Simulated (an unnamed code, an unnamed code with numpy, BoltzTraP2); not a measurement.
# KCuI2 (invented, CuAu-ordered zincblende type): band edges, effective masses and transport, part 3 of 3

How do electrons and holes move in KCuI2 (invented, CuAu-ordered zincblende type)? Find the band edges, their curvature and the transport coefficients against doping.

unnamed code; DFT PBE, scalar-relativistic, plane waves, PAW.

So far, hole density-of-states mass at 300 K (m_e): step 10 (transport from the interpolated bands) 8.26.

### 11. The same bands in BoltzTraP2

A public code on the same bands checks the own sums.

This step: DFT PBE, scalar-relativistic, plane waves, PAW; rigid bands, constant relaxation time (BoltzTraP2 26.3.1).

Run with:

```bash
btp2 -vv -n 2 interpolate -m 5 -e -0.1 -E 0.1 boltztrap.boltztrap
btp2 -vv -n 2 integrate interpolation.bt2 250:800:250
```

The job ended after 2 s (2 threads of AMD EPYC 9R45, shared host; peak memory 0.95 GiB).

Resolved: 1.6 or more steps of the interpolation mesh to the thermal or Fermi wavevector, and some 400 points in the thermal shell; interpolated between the rows of .condtens and .halltens to the stated doping; y agrees with x. Transport, by row:

```
T (K)  doping (cm^-3, + holes)  mu - E_VBM (eV)  S x (uV/K)  S z (uV/K)  sigma/tau x (1/(Ω m s))  sigma/tau z (1/(Ω m s))  kappa_e/tau x (W/(m K s))  kappa_e/tau z (W/(m K s))  R_H xyz, B along z (cm³/C)  resolved by the mesh
  250                 -1.00e21             2.36       -18.7        -3.3                  4.86e19                  4.72e19                    3.01e14                    2.56e14                    -0.00481                   yes
  250                 -3.00e20            1.967       -25.2       -33.7                  2.14e19                  1.98e19                    1.21e14                    1.03e14                     -0.0197                    no
  250                 -1.00e20            1.747       -35.5       -31.2                  7.77e18                  7.01e18                    5.17e13                    4.66e13                     -0.0651                    no
  250                 -3.00e19            1.614       -62.4       -64.9                  2.81e18                  2.42e18                    1.40e13                    1.25e13                      -0.202                    no
  250                 -1.00e19            1.551      -132.7      -138.1                  9.40e17                  7.82e17                    5.14e12                    4.33e12                      -0.636                    no
  250                 -1.00e18            1.481      -309.1        -313                  1.03e17                  8.39e16                    4.41e11                    3.75e11                       -5.96                    no
  250                  1.00e18           0.1322         733       686.5                  1.19e16                  1.04e15                    4.49e10                     3.29e9                        5.01                   yes
  250                  1.00e19           0.0824       534.7       488.3                  1.19e17                  1.04e16                    4.52e11                    3.30e10                         0.5                   yes
  250                  3.00e19           0.0584       440.2       393.9                  3.57e17                  3.09e16                    1.36e12                    9.91e10                       0.166                   yes
  250                  1.00e20           0.0314       336.9       291.2                  1.19e18                  1.00e17                    4.56e12                    3.32e11                      0.0488                   yes
  250                  3.00e20           0.0044       243.5       200.1                  3.54e18                  2.78e17                    1.40e13                    1.01e12                      0.0154                   yes
  250                  1.00e21          -0.0336       143.3         112                  1.16e19                  7.49e17                    5.06e13                    3.39e12                     0.00388                   yes
  500                 -1.00e21            2.353       -24.3       -18.4                  4.89e19                  4.45e19                    6.27e14                    5.21e14                    -0.00462                   yes
  500                 -3.00e20            1.961       -38.4       -38.8                  2.06e19                  1.87e19                    2.40e14                    2.17e14                     -0.0196                    no
  500                 -1.00e20             1.74       -71.3       -71.1                  7.99e18                  7.20e18                    9.04e13                    8.21e13                     -0.0622                    no
  500                 -3.00e19            1.601      -131.7      -136.2                  2.61e18                  2.30e18                    2.72e13                    2.39e13                      -0.211                    no
  500                 -1.00e19            1.523      -209.5      -215.1                  9.13e17                  7.83e17                    8.76e12                    7.63e12                      -0.627                    no
  500                 -1.00e18             1.41      -398.9      -404.8                  9.40e16                  7.94e16                    8.56e11                    7.44e11                       -6.22                    no
  500                  1.00e18           0.3051       799.7       765.3                  1.12e16                  7.11e14                    8.29e10                     4.44e9                        3.68                   yes
  500                  1.00e19           0.2058       601.4       566.9                  1.12e17                  7.10e15                    8.33e11                    4.45e10                       0.368                   yes
  500                  3.00e19           0.1582       506.7       472.4                  3.36e17                  2.12e16                    2.50e12                    1.33e11                       0.122                   yes
  500                  1.00e20           0.1053       403.1       369.3                  1.12e18                  7.01e16                    8.37e12                    4.44e11                      0.0363                   yes
  500                  3.00e20           0.0551       308.9       276.3                  3.34e18                  2.04e17                    2.54e13                    1.33e12                      0.0118                   yes
  500                  1.00e21           -0.007       207.2       178.3                  1.10e19                  6.24e17                    8.79e13                    4.32e12                     0.00325                   yes
  750                 -1.00e21            2.339         -40       -27.3                  4.89e19                  4.31e19                    9.80e14                    7.34e14                    -0.00449                   yes
  750                 -3.00e20            1.953       -56.4       -56.2                  2.02e19                  1.83e19                    3.45e14                    3.12e14                     -0.0196                   yes
  750                 -1.00e20            1.727      -103.1      -103.8                  7.81e18                  7.06e18                    1.25e14                    1.12e14                      -0.062                    no
  750                 -3.00e19            1.576      -177.8      -181.3                  2.53e18                  2.24e18                    3.76e13                    3.31e13                       -0.21                    no
  750                 -1.00e19            1.481      -261.7      -266.3                  8.69e17                  7.61e17                    1.24e13                    1.08e13                       -0.63                   yes
  750                 -1.00e18            1.321      -454.8        -460                  8.85e16                  7.68e16                    1.22e12                    1.07e12                       -6.28                   yes
  750                  1.00e18           0.4925       837.6       801.8                  1.04e16                  5.64e14                    1.04e11                     4.49e9                        2.96                   yes
  750                  1.00e19           0.3436       639.3       603.9                  1.04e17                  5.63e15                    1.04e12                    3.98e10                       0.296                   yes
  750                  3.00e19           0.2723       544.7       509.3                  3.13e17                  1.69e16                    3.11e12                    1.19e11                      0.0985                   yes
  750                  1.00e20           0.1936         441       405.7                  1.04e18                  5.59e16                    1.04e13                    3.96e11                      0.0293                   yes
  750                  3.00e20           0.1201       346.6       311.6                  3.11e18                  1.65e17                    3.12e13                    1.18e12                     0.00958                   yes
  750                  1.00e21           0.0333       243.9       209.3                  1.02e19                  5.17e17                    1.05e14                    3.78e12                     0.00268                   yes
```

### 12. Summary of results

```yaml
gap: 1.505 eV, indirect
valence_band_maximum: Γ–M at 0.13
conduction_band_minimum: Γ
electron_masses_m: 0.272, 0.272, 0.318
hole_masses_m: 1.33, 1.61, 3.54
hole_valleys: 4
seebeck_coefficient_at_300_k_n_type_1e19_cm_minus3_x_y_z: -153, -153, -156 µV/K
seebeck_coefficient_at_300_k_p_type_1e19_cm_minus3_x_y_z: 552, 552, 510 µV/K
```

KCuI2 (invented, CuAu-ordered zincblende type) has an indirect gap of 1.50 eV at this level, from Γ–M at 0.13 to Γ, with conductivity masses of 0.28 mₑ (from the curvature) for electrons and 1.8 mₑ for holes. At 1e20 cm⁻³ and 300 K the power factor over τ is larger for holes, by a factor of 6.7; equal relaxation times are assumed, which favours heavy bands. Between 1e17 and 1e18 cm⁻³ the Seebeck coefficient of holes falls by 198 µV/K, the (k/e) ln 10 = 198 µV/K a decade of a non-degenerate gas. At 300 K and 1e18 cm⁻³ the holes give a Lorenz number of 1.50e-8 V²/K², against 1.86e-8 for one parabolic band: bands that are flat along one direction or narrow against kT pull it down (1.49e-8 in two dimensions). Semilocal functionals usually give gaps that are too small, and light masses that are too light along with them. Spin–orbit coupling is left out, which can shift and split bands of the heavier elements. The structure was built on a prototype and is not known to exist; its stability against other structures was not tested.

[Launcher and loader lines and one remark on files are left out of these logs.]

[Logs are printed without paths, hosts, clocks, repeated set-up lines and the standing remarks that a program may print on its own settings, such as how far it seeks lower states.]

[Hosts, paths, dates, database ids (printed as entryN), source tags and the programs' standing remarks are cut or masked in the printed files.]
